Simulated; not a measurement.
# Simulated STM of Ni monolayer on Ta(100), started antiferromagnetic, part 3 of 3

Wanted: filled- and empty-state images of Ni monolayer on Ta(100), started antiferromagnetic.

Plane-wave DFT, PBE, built-in PAW (the session's first sound run).

So far, work function, upper face (eV): step 2 (relaxation) 4.60.

## Step 3: Band densities for the images (continued)

Level of this step: plane-wave DFT, PBE, built-in PAW; Tersoff-Hamann images.

Band density in the ca plane at fractional y = 0.000, with atoms of Ta and Ni within 0.2 Å of it.

Values in Å⁻³, 7 rows by 16 columns, each cell a mean:
```
0.00 0.01 0.03 0.02 0.01 0.04 0.04 0.01 0.12 0.05 0.00 0.00 0.00 0.00 0.00 0.00
0.01 0.02 0.02 0.02 0.02 0.03 0.03 0.02 0.01 0.01 0.00 0.00 0.00 0.00 0.00 0.00
0.03 0.03 0.01 0.02 0.03 0.02 0.02 0.04 0.02 0.01 0.00 0.00 0.00 0.00 0.00 0.00
0.04 0.04 0.01 0.02 0.02 0.02 0.02 0.03 0.03 0.01 0.00 0.00 0.00 0.00 0.00 0.00
0.02 0.03 0.01 0.02 0.03 0.02 0.02 0.03 0.02 0.01 0.00 0.00 0.00 0.00 0.00 0.00
0.01 0.01 0.02 0.02 0.01 0.04 0.03 0.01 0.01 0.01 0.00 0.00 0.00 0.00 0.00 0.00
0.00 0.01 0.03 0.01 0.01 0.03 0.03 0.00 0.25 0.09 0.00 0.00 0.00 0.00 0.00 0.00
```
Columns run along c (16.0 Å, from fractional 0.31 to 0.95 of the cell), rows up along a (4.7 Å). Atoms in or near the plane, at fractional coordinates: Ta at (0.34, 0.50), Ta at (0.41, 0.00), Ta at (0.47, 0.50), Ta at (0.54, 0.00), Ta at (0.61, 0.50), Ni at (0.65, 0.00).

Band density in the ca plane at fractional y = 0.000, with atoms of Ta and Ni within 0.2 Å of it.

Ten steps, logarithmic in the rise over the least value, from '0' (0.0 Å⁻³) to '9' (2.8 Å⁻³), each cell a mean:
```
11111343321222333431014786321000000000000000
11112333332222344432101333210000000000000000
11222222232223333332111111100000000000000000
22332222233333322222222111000000000000000000
33333322224443222223333211000000000000000000
44334322123333112223233211000000000000000000
34334322123343222223233211000000000000000000
23333222233443222223233211000000000000000000
12222222223333332222211111100000000000000000
11122233332222333332101122110000000000000000
11112343332222344431003564210000000000000000
11111232321122233321015997321000000000000000
```
Columns run along c (16.0 Å, from fractional 0.31 to 0.95 of the cell), rows up along a (4.7 Å). Atoms in or near the plane, at fractional coordinates: Ta at (0.34, 0.50), Ta at (0.41, 0.00), Ta at (0.47, 0.50), Ta at (0.54, 0.00), Ta at (0.61, 0.50), Ni at (0.65, 0.00).

Band density in the ca plane at fractional y = 0.000, with atoms of Ta and Ni within 0.2 Å of it.

Values in units of 1e0 Å⁻³, 7 rows by 16 columns, each cell a mean:
```
0.1 0.1 0.3 0.2 0.1 0.2 0.2 0.1 2.4 0.9 0.0 0.0 0.0 0.0 0.0 0.0
0.1 0.2 0.2 0.2 0.2 0.2 0.2 0.1 0.1 0.1 0.0 0.0 0.0 0.0 0.0 0.0
0.2 0.3 0.1 0.2 0.3 0.1 0.1 0.2 0.1 0.0 0.0 0.0 0.0 0.0 0.0 0.0
0.3 0.2 0.1 0.1 0.2 0.1 0.1 0.2 0.1 0.0 0.0 0.0 0.0 0.0 0.0 0.0
0.2 0.2 0.1 0.2 0.3 0.1 0.1 0.1 0.1 0.0 0.0 0.0 0.0 0.0 0.0 0.0
0.1 0.1 0.2 0.2 0.1 0.2 0.2 0.1 0.2 0.1 0.0 0.0 0.0 0.0 0.0 0.0
0.1 0.1 0.3 0.2 0.1 0.2 0.2 0.1 4.7 1.6 0.0 0.0 0.0 0.0 0.0 0.0
```
Columns run along c (16.0 Å, from fractional 0.31 to 0.95 of the cell), rows up along a (4.7 Å). Atoms in or near the plane, at fractional coordinates: Ta at (0.34, 0.50), Ta at (0.41, 0.00), Ta at (0.47, 0.50), Ta at (0.54, 0.00), Ta at (0.61, 0.50), Ni at (0.65, 0.00).

By hand: a state at energy E under a flat barrier decays with κ = 0.512 √(barrier in eV) Å⁻¹. For the window at +0.3 V the mean barrier is 4.58 − (+0.15) = 4.43 eV, so κ = 1.08 Å⁻¹ for states at the zone centre; the fit gives 1.16 Å⁻¹. It is larger, as for states with momentum along the surface, which decay faster.

Over the biases and setpoints the corrugation runs from 0.025 to 0.23 Å.

## Step 4: Varying the input

A run with a changed input: it repeats the earlier run that gave the images with kpoints.mp_grid.grid from [14, 14, 1] to [3, 3, 1]; its output block differs too.

The input, input.yaml:

```yaml
crystal:
  lattice:
    - [4.6810468915, 0.0, 0.0]
    - [0.0, 4.6810468915, 0.0]
    - [0.0, 0.0, 25.0063058824]
  atoms:
    - { symbol: Ta, position: [0.0, 0.5, 0.3399142616] }
    - { symbol: Ta, position: [0.5, 0.0, 0.3399142616] }
    - { symbol: Ta, position: [0.0, 0.0, 0.4060975679] }
    - { symbol: Ta, position: [0.5, 0.5, 0.4060975679] }
    - { symbol: Ta, position: [0.0, 0.5, 0.471366829] }
    - { symbol: Ta, position: [0.5, 0.0, 0.471366829] }
    - { symbol: Ta, position: [0.0, 0.0, 0.5387637428] }
    - { symbol: Ta, position: [0.5, 0.5, 0.5387637392] }
    - { symbol: Ta, position: [0.0, 0.5, 0.6050779244] }
    - { symbol: Ta, position: [0.5, 0.0, 0.6050779244] }
    - { symbol: Ni, position: [0.0, 0.0, 0.6515034862], spin: 3.0 }
    - { symbol: Ni, position: [0.5, 0.5, 0.651503496], spin: -3.0 }
magnetization:
  spin_polarized: true
kpoints:
  mp_grid: { grid: [3, 3, 1] }
hamiltonian:
  xc: pbe
scf:
  occupations: { method: fermi_dirac, width: 0.05 }
  convergence: { dr2_threshold: 1.0e-09 }
  n_extra_bands: 25
efield:
  axis: 3
  dipole_correction: true
  ramp_position: 0.97
  ramp_width: 0.06
output:
  band_densities: [{ e_range: [-1.0, 0] }, { e_range: [0, 1.0] }]
  write_potential: true
  write_density: true
  volumetric_format: npy
```

On the command line:

```sh
dft run input.yaml --threads 4 --pin off --max-ram 6144MiB --backend cpu --events-out ev --progress --plain --runs-dir out
```

Numbers of over 12 decimals in the logs are rounded to 6 here.

The program printed:

```text
[...]
Crystal: 12 atoms, lattice volume = 547.943 Å³
Basis set: ecut = 420 eV, 10715 PW (Γ)
Bands: 108, of which v1, the nominal top of the filled ones, is band 83 counted from 1 (82 counted from 0)
Symmetry: 8 space group operations
k-points: 3 of 9
[...]
Starting moments: Σ|m| = 6 μB on 2 of 12 sites
[...]
SCF iter   1: F=—  HF=-111003.301189 eV  |F-HF|=—  |Δ(HF+E_count)|=         —  Δρ=4.36e-2 (↑4.36e-2 ↓4.36e-2)  dr2=1.32e2  dr2_m=7.20e0  M=-0.000 μB ∫|m|=1.414 μB  β_m=0.30  ethr=3.10e-3  p=0.000 e·Å  D=5.22e-7 V/Å  ΔV_dip=-0.00 eV  dr2_dipole=5.63e0  V_vac-E_F(+/−)=7.22/7.22 eV  ⟨swp⟩=8.3  Hψ=2808  notcnv=0  defer=6
[...]
spin=Collinear: Resta preconditioning applied to the charge; magnetization (m = ρ↑ − ρ↓) channel mixes plain (no charge-response kernel on spin).
SCF iter   2: F=—  HF=-110998.266810 eV  |F-HF|=—  |Δ(HF+E_count)|=    5.03e0  Δρ=3.82e-2 (↑3.82e-2 ↓3.82e-2)  dr2=1.76e2  dr2_m=4.96e0  M=-0.000 μB ∫|m|=1.100 μB  β_m=0.29  ethr=3.10e-3  p=-0.234 e·Å  D=-7.73e-2 V/Å  ΔV_dip=1.93 eV  dr2_dipole=6.72e1  V_vac-E_F(+/−)=6.74/4.81 eV  ⟨swp⟩=4.3  Hψ=1230  notcnv=0  defer=66
[...]
SCF iter  44: F=-110995.976172 eV  HF=-110995.976171 eV  |F-HF|=1.44e-7  |Δ(HF+E_count)|=   1.29e-5  Δρ=2.19e-5 (↑1.63e-5 ↓2.19e-5)  dr2=2.11e-6  dr2_m=1.29e-6  M=-0.695 μB ∫|m|=0.699 μB  ethr=1.00e-12  p=-0.074 e·Å  D=-2.44e-2 V/Å  ΔV_dip=0.61 eV  dr2_dipole=3.06e-8  V_vac-E_F(+/−)=4.61/4.00 eV  ⟨swp⟩=7.8  Hψ=3822  notcnv=0
[...]
iteration 44: the SCF's residuals had fallen too slowly under its mixing. It goes on by minimising its free energy, and can end on another state than longer mixing would; under `scf.algorithm: density_mixing` no SCF does so, but by `scf.convergence.dm_fallback`
SCF iter  45: F=—  HF=-110995.976186 eV  |F-HF|=—  |Δ(HF+E_count)|=   1.46e-5  Δρ=1.60e-5 (↑1.24e-5 ↓1.60e-5)  dr2=4.86e-6  dr2_m=3.01e-7  M=-0.741 μB ∫|m|=0.746 μB  ethr=1.00e-12  p=-0.074 e·Å  D=-2.44e-2 V/Å  ΔV_dip=0.61 eV  dr2_dipole=1.66e-6  V_vac-E_F(+/−)=4.61/4.00 eV  ⟨swp⟩=8.8  Hψ=5425  notcnv=0
[...]
SCF iter  52: F=-110995.976190 eV  HF=-110995.976190 eV  |F-HF|=3.49e-10  |Δ(HF+E_count)|=  8.73e-11  Δρ=2.96e-8 (↑2.96e-8 ↓2.62e-8)  dr2=3.17e-10  dr2_m=7.52e-13  M=-0.780 μB ∫|m|=0.785 μB  ethr=1.00e-12  p=-0.074 e·Å  D=-2.44e-2 V/Å  ΔV_dip=0.61 eV  dr2_dipole=1.10e-10  V_vac-E_F(+/−)=4.61/4.00 eV  ⟨swp⟩=1.2  Hψ=1351  notcnv=0
SCF 1 converged in 52 iterations: F = -110995.976190 eV  dr2 = 3.17e-10
[...]
at 21 of the mixer's solves, the last at iteration 41, it left a direction of its history that read negative out of its fit and stepped the other way along it
WARN: the starting moments were not kept: 1 of 2 ended reversed and 1 kept their direction, counting a site from 0.1 of the cell's largest site moment. The largest reversed, site 10 (counted from 0, in the order of the report's site_moments_mub), started with +3.0 μB and closes at -5.6e-2 μB in its sphere. The starting moments cancel, and the net magnetisation is 7.8e-1 μB in size, over 0.1 of its absolute magnetisat [...]
[...]
SCF converged after 52 iterations
Stability not told: the lowest value that the SCF's own minimisation read on its close, 1.1e-1 (residual 1.1e-2), is positive but too near zero to vouch for directions that it does not look along, and a probe of this close gave no reading: no lower mode is shown, and none is ruled out
Magnetization: -0.7799 μB (82.6100 up, 83.3900 down)
Absolute magnetization: 0.7853 μB (∫|ρ↑−ρ↓|, with the PAW one-centre terms)
[...]
Per-site moments (μB) at R_I (Å): [(-0.025495, 1.182449), (-0.025495, 1.182449), (-0.011895, 1.177031), (-0.011895, 1.177031), (-0.019574, 1.177031), (-0.019574, 1.177031), (-0.051266, 1.162922), (-0.051266, 1.162922), (-0.062397, 1.077708), (-0.062397, 1.077708), (-0.055879, 1.077708), (-0.055879, 1.077708)]
Free energy (F): -110995.976190 eV
[...]
Internal energy: -110995.809312 eV  (E = F + TS)
E sigma→0 (E₀):  -110995.892751 eV
Entropy (-TS):   -0.166878 eV (-13.907 meV/atom)
Fermi energy:    4.394541 eV
Dipole field:    D = -0.024362 V/Å  (p = -0.073771 e·Å, saw-weighted, corrected)
Work function:   Φ+ = 4.6134 eV   Φ− = 4.0042 eV
[...]
--- Band table (eV; the first three rows and the last of 6) ---
  k-point 0 ↑: bands = [... 79 lower, 4.2071, 4.2546, 4.8112, 4.8112, 4.8870, 4.8870, 5.2106, 5.4222, ... 21 higher]
  k-point 1 ↑: bands = [... 79 lower, 3.6687, 3.9196, 3.9458, 4.1137, 4.4267, 4.4388, 4.6949, 4.6996, ... 21 higher]
  k-point 2 ↑: bands = [... 79 lower, 4.1182, 4.2338, 4.4105, 4.4410, 4.4488, 4.5064, 4.8122, 4.8948, ... 21 higher]
  k-point 2 ↓: bands = [... 79 lower, 4.0833, 4.1938, 4.3407, 4.3737, 4.4113, 4.4792, 4.7658, 4.8360, ... 21 higher]
--- Band densities, each state counted as filled ---
  window                                       electrons  max residual (eV)  cut levels
  e_range: [-1, 0]                   7.222222 + 7.666667             1.4e-6           0
  e_range: [0, 1]                    9.000000 + 7.444444             4.3e-6           0
```

Elapsed: 51 s, on 4 threads of AMD EPYC 9R45, shared host; peak memory 1.8 GiB; 3.3 min of CPU time.

| quantity | this run | earlier run | difference |
| --- | --- | --- | --- |
| work function, upper face (eV) | 4.613 | 4.576 | 0.037 |
| work function, lower face (eV) | 4.004 | 3.994 | 0.010 |
| dipole along the normal (e·Å) | -0.07377 | -0.07046 | -0.0033 |
| total moment (μB) | -0.7799 | -1.95e-7 | -0.78 |
| decay constant at -1 V (Å⁻¹) | 1.147 | 1.136 | 0.011 |
| corrugation at -1 V, setpoint from 3 Å (Å) | 0.1711 | 0.1673 | 0.0037 |
| corrugation at -1 V, setpoint from 3 Å, polarised tip (Å) | 0.1819 | 0.1673 | 0.015 |
| decay constant at +1 V (Å⁻¹) | 1.150 | 1.163 | -0.013 |
| corrugation at +1 V, setpoint from 3 Å (Å) | 0.1979 | 0.2338 | -0.036 |

What moves beyond 0.01 in its unit (for the dipole 0.5 % and 5e-5 e·Å, for corrugations under 0.1 Å a tenth of their size): total moment (-0.78 μB), dipole along the normal (-0.00331 e·Å), work function, upper face (+0.0373 eV), corrugation at +1 V, setpoint from 3 Å (-0.0359 Å) and corrugation at -1 V, setpoint from 3 Å, polarised tip (+0.0146 Å), among others.

The change shows in the results, which are not taken further.

## Step 5: Varying the input: efield.ramp_width = 0.04

Another changed input: it repeats the earlier run that gave the images with efield.ramp_width from 0.06 to 0.04; its output block differs too.

Edit input.yaml of step 4 so:

```diff
@@ -21,3 +21,3 @@
 kpoints:
-  mp_grid: { grid: [3, 3, 1] }
+  mp_grid: { grid: [14, 14, 1] }
 hamiltonian:
@@ -32,3 +32,3 @@
   ramp_position: 0.97
-  ramp_width: 0.06
+  ramp_width: 0.04
 output:
```

The program printed:

```text
[...]
Crystal: 12 atoms, lattice volume = 547.943 Å³
Basis set: ecut = 420 eV, 10715 PW (Γ)
Bands: 108, of which v1, the nominal top of the filled ones, is band 83 counted from 1 (82 counted from 0)
Symmetry: 8 space group operations
k-points: 36 of 196
[...]
Starting moments: Σ|m| = 6 μB on 2 of 12 sites
[...]
SCF iter   1: F=—  HF=-111003.615409 eV  |F-HF|=—  |Δ(HF+E_count)|=         —  Δρ=4.32e-2 (↑4.32e-2 ↓4.32e-2)  dr2=1.27e2  dr2_m=7.01e0  M=0.001 μB ∫|m|=1.447 μB  β_m=0.30  ethr=3.10e-3  p=0.000 e·Å  D=2.61e-7 V/Å  ΔV_dip=-0.00 eV  dr2_dipole=2.31e0  V_vac-E_F(+/−)=7.30/7.30 eV  ⟨swp⟩=8.7  Hψ=36434  notcnv=0  defer=157
[...]
SCF iter  17: F=-110996.170638 eV  HF=-110996.170638 eV  |F-HF|=3.35e-10  |Δ(HF+E_count)|=  2.33e-10  Δρ=8.47e-8 (↑8.47e-8 ↓8.22e-8)  dr2=1.47e-10  dr2_m=1.08e-12  M=0.000 μB ∫|m|=0.000 μB  ethr=1.00e-12  p=-0.070 e·Å  D=-2.33e-2 V/Å  ΔV_dip=0.58 eV  dr2_dipole=3.43e-12  V_vac-E_F(+/−)=4.58/3.99 eV  ⟨swp⟩=13.3  Hψ=32003  notcnv=0
SCF 1 converged in 17 iterations: F = -110996.170638 eV  dr2 = 1.47e-10
[...]
SCF converged after 17 iterations
Magnetization: 0.0000 μB (83.0000 up, 83.0000 down)
Absolute magnetization: 0.0000 μB (∫|ρ↑−ρ↓|, with the PAW one-centre terms)
[...]
Per-site moments (μB) at R_I (Å): [(-1.0134306775080663e-8, 1.182449), (-1.0134306984718833e-8, 1.182449), (-1.4153262714266142e-7, 1.177031), (1.4120542899602357e-7, 1.177031), (1.1609963596530688e-8, 1.177031), (1.1609963492557455e-8, 1.177031), (1.293146852966772e-6, 1.162922), (-1.2756805917528542e-6, 1.162922), (3.7873839379875236e-8, 1.077708), (3.787383935971659e-8, 1.077708), (8.397373892338854e-9, 1.077708), (-1.8161387117954593e-8, 1.077708)]
Free energy (F): -110996.170638 eV
[...]
Internal energy: -110996.059424 eV  (E = F + TS)
E sigma→0 (E₀):  -110996.115031 eV
Entropy (-TS):   -0.111214 eV (-9.268 meV/atom)
Fermi energy:    4.397782 eV
Dipole field:    D = -0.023270 V/Å  (p = -0.070464 e·Å, saw-weighted, corrected)
Work function:   Φ+ = 4.5761 eV   Φ− = 3.9942 eV
[...]
--- Band table (eV; the first three rows and the last of 72) ---
  k-point 0 ↑: bands = [... 79 lower, 4.2253, 4.2951, 4.8686, 4.8686, 4.8840, 4.8840, 5.2508, 5.4007, ... 21 higher]
  k-point 1 ↑: bands = [... 79 lower, 4.2087, 4.2762, 4.7812, 4.7860, 4.8900, 4.8920, 5.2725, 5.3027, ... 21 higher]
  k-point 2 ↑: bands = [... 79 lower, 4.1443, 4.1936, 4.5794, 4.6180, 4.8333, 4.8946, 4.9639, 5.1936, ... 21 higher]
  k-point 35 ↓: bands = [... 79 lower, 4.2707, 4.2820, 4.2820, 4.5576, 4.5576, 4.6133, 4.6133, 5.1647, ... 21 higher]
--- Band densities, each state counted as filled ---
  window                                       electrons  max residual (eV)  cut levels
  e_range: [-1, 0]                   7.637755 + 7.637755             2.3e-6           0
  e_range: [0, 1]                    7.423469 + 7.423469             4.8e-4           0
```

The job ended after 3.5 min (4 threads; peak memory 4.5 GiB).

Tip height over the top atom over a1 and a2. Constant current at the density 4.265e-04 e/Å^3, sample bias -1 V.

Ten even steps from '0' (2.91 Å) to '9' (3.08 Å):
```
9986531000135689
8876432111234678
7665433333334566
5544444555444445
3333456676654333
1123467888764321
0013568999865310
0013578999875310
0013568999865310
1123467888764321
3333456676654333
5544444555444445
7665433333334566
8876432111234678
9986531000135689
9987531000135789
```
Columns: a1 from 0 to 0.938; rows upwards: a2 from 0 to 0.938.

Tip height over the top atom over a1 and a2. Constant current at the density 4.265e-04 e/Å^3, sample bias -1 V, tip polarisation 0.4 along the up spin.

Ten even steps from '0' (2.91 Å) to '9' (3.08 Å):
```
9986531000135689
8876432111234678
7665433333334566
5544444555444445
3333456676654333
1123467888764321
0013568999865310
0013578999875310
0013568999865310
1123467888764321
3333456676654333
5544444555444445
7665433333334566
8876432111234678
9986531000135689
9987531000135789
```
Columns: a1 from 0 to 0.938; rows upwards: a2 from 0 to 0.938.

Tip height over the top atom over a1 and a2. Constant current at the density 4.886e-04 e/Å^3, sample bias +1 V.

Values in Å, 16 rows by 16 columns:
```
3.09 3.09 3.07 3.04 3.00 2.96 2.92 2.89 2.88 2.89 2.92 2.96 3.00 3.04 3.07 3.09
3.07 3.07 3.05 3.03 3.00 2.96 2.94 2.92 2.91 2.92 2.94 2.96 3.00 3.03 3.05 3.07
3.04 3.04 3.03 3.01 3.00 2.98 2.96 2.96 2.95 2.96 2.96 2.98 3.00 3.01 3.03 3.04
3.00 3.00 3.00 3.00 3.00 3.00 3.00 3.00 3.00 3.00 3.00 3.00 3.00 3.00 3.00 3.00
2.95 2.96 2.96 2.98 3.00 3.01 3.03 3.04 3.04 3.04 3.03 3.01 3.00 2.98 2.96 2.96
2.91 2.92 2.94 2.96 3.00 3.03 3.05 3.07 3.07 3.07 3.05 3.03 3.00 2.96 2.94 2.92
2.88 2.89 2.92 2.96 3.00 3.04 3.07 3.09 3.09 3.09 3.07 3.04 3.00 2.96 2.92 2.89
2.87 2.88 2.91 2.95 3.00 3.04 3.07 3.09 3.10 3.09 3.07 3.04 3.00 2.95 2.91 2.88
2.88 2.89 2.92 2.96 3.00 3.04 3.07 3.09 3.09 3.09 3.07 3.04 3.00 2.96 2.92 2.89
2.91 2.92 2.94 2.96 3.00 3.03 3.05 3.07 3.07 3.07 3.05 3.03 3.00 2.96 2.94 2.92
2.95 2.96 2.96 2.98 3.00 3.01 3.03 3.04 3.04 3.04 3.03 3.01 3.00 2.98 2.96 2.96
3.00 3.00 3.00 3.00 3.00 3.00 3.00 3.00 3.00 3.00 3.00 3.00 3.00 3.00 3.00 3.00
3.04 3.04 3.03 3.01 3.00 2.98 2.96 2.96 2.95 2.96 2.96 2.98 3.00 3.01 3.03 3.04
3.07 3.07 3.05 3.03 3.00 2.96 2.94 2.92 2.91 2.92 2.94 2.96 3.00 3.03 3.05 3.07
3.09 3.09 3.07 3.04 3.00 2.96 2.92 2.89 2.88 2.89 2.92 2.96 3.00 3.04 3.07 3.09
3.10 3.09 3.07 3.04 3.00 2.95 2.91 2.88 2.87 2.88 2.91 2.95 3.00 3.04 3.07 3.09
```
Columns: a1 from 0 to 0.938; rows upwards: a2 from 0 to 0.938.

Tip height over the top atom over a1 and a2. Constant current at the density 4.886e-04 e/Å^3, sample bias +1 V, tip polarisation 0.4 along the up spin.

Ten even steps from '_' (2.87 Å) to '@' (3.10 Å):
```
@@@@%%##++--::______::--++##%%@@
%%%%##**++==--::..::--==++**##%%
####****++====------====++****##
++++++++++++++++++++++++++++++++
----====++****######****++====--
..::--==++**##%%%%%%##**++==--::
____::--++##%%@@@@@@%%##++--::__
____..--++##%%@@@@@@%%##++--..__
____::--++##%%@@@@@@%%##++--::__
..::--==++**##%%%%%%##**++==--::
----====++****######****++====--
++++++++++++++++++++++++++++++++
####****++====------====++****##
%%%%##**++==--::..::--==++**##%%
@@@@%%##++--::______::--++##%%@@
@@@@%%##++--..______..--++##%%@@
```
Columns: a1 from 0 to 0.938; rows upwards: a2 from 0 to 0.938.

| quantity | this run | earlier run | difference |
| --- | --- | --- | --- |
| work function, upper face (eV) | 4.576 | 4.576 | 2.5e-7 |
| work function, lower face (eV) | 3.994 | 3.994 | 1.1e-5 |
| dipole along the normal (e·Å) | -0.07046 | -0.07046 | 5.3e-7 |
| decay constant at -1 V (Å⁻¹) | 1.136 | 1.136 | -1.9e-6 |
| corrugation at -1 V, setpoint from 3 Å (Å) | 0.1673 | 0.1673 | 1.9e-8 |
| corrugation at -1 V, setpoint from 3 Å, polarised tip (Å) | 0.1673 | 0.1673 | -2.7e-8 |
| decay constant at +1 V (Å⁻¹) | 1.163 | 1.163 | -7.1e-6 |
| corrugation at +1 V, setpoint from 3 Å (Å) | 0.2338 | 0.2338 | 1.2e-6 |

Nothing in the table moves by 0.01 in its unit (for the dipole 0.5 % and 5e-5 e·Å).

## Step 6: Results

| Quantity | Value |
| --- | --- |
| work function | 4.58 eV |
| filled states, sample bias -0.3 V, setpoint the mean density at 3 Å | corrugation 0.14 Å, highest over Ni |
| filled states, sample bias -0.3 V, setpoint the mean density at 5 Å | corrugation 0.027 Å, highest over Ni |
| filled states, sample bias -1 V, setpoint the mean density at 3 Å | corrugation 0.17 Å, highest over Ni |
| filled states, sample bias -1 V, setpoint the mean density at 5 Å | corrugation 0.028 Å, highest over Ni |
| filled states, sample bias -2 V, setpoint the mean density at 3 Å | corrugation 0.16 Å, highest over Ni |
| filled states, sample bias -2 V, setpoint the mean density at 5 Å | corrugation 0.025 Å, highest over Ni |
| empty states, sample bias +0.3 V, setpoint the mean density at 3 Å | corrugation 0.18 Å, highest over Ni |
| empty states, sample bias +0.3 V, setpoint the mean density at 5 Å | corrugation 0.043 Å, highest over Ni |
| empty states, sample bias +1 V, setpoint the mean density at 3 Å | corrugation 0.23 Å, highest over Ni |
| empty states, sample bias +1 V, setpoint the mean density at 5 Å | corrugation 0.069 Å, highest over Ni |
| empty states, sample bias +2 V, setpoint the mean density at 3 Å | corrugation 0.16 Å, highest over Ni |
| empty states, sample bias +2 V, setpoint the mean density at 5 Å | corrugation 0.034 Å, highest over Ni |

What this shows: The bright spots lie over Ni in the filled states and over Ni in the empty states, with corrugations from 0.025 to 0.23 Å. Between 3 and 5 Å the density falls as exp(−2κz) with κ from 1.12 to 1.17 Å⁻¹, so the current drops by a factor of 9.4 to 10 per ångström. The Tersoff-Hamann model takes an s-wave tip and leaves out forces between tip and sample. The in-plane cell was held at the value typed in, not relaxed. The magnetic order is the one reached from the typed start; other orders were not compared. Spin-orbit coupling is left out, which matters for the bands of elements this heavy.

[Logs are printed without paths, hosts, clocks, repeated set-up lines and the standing remarks that a program may print on its own settings, such as how far it seeks lower states.]

[Hosts, paths, dates, database ids (printed as entryN), source tags and the programs' standing remarks are cut or masked in the printed files.]
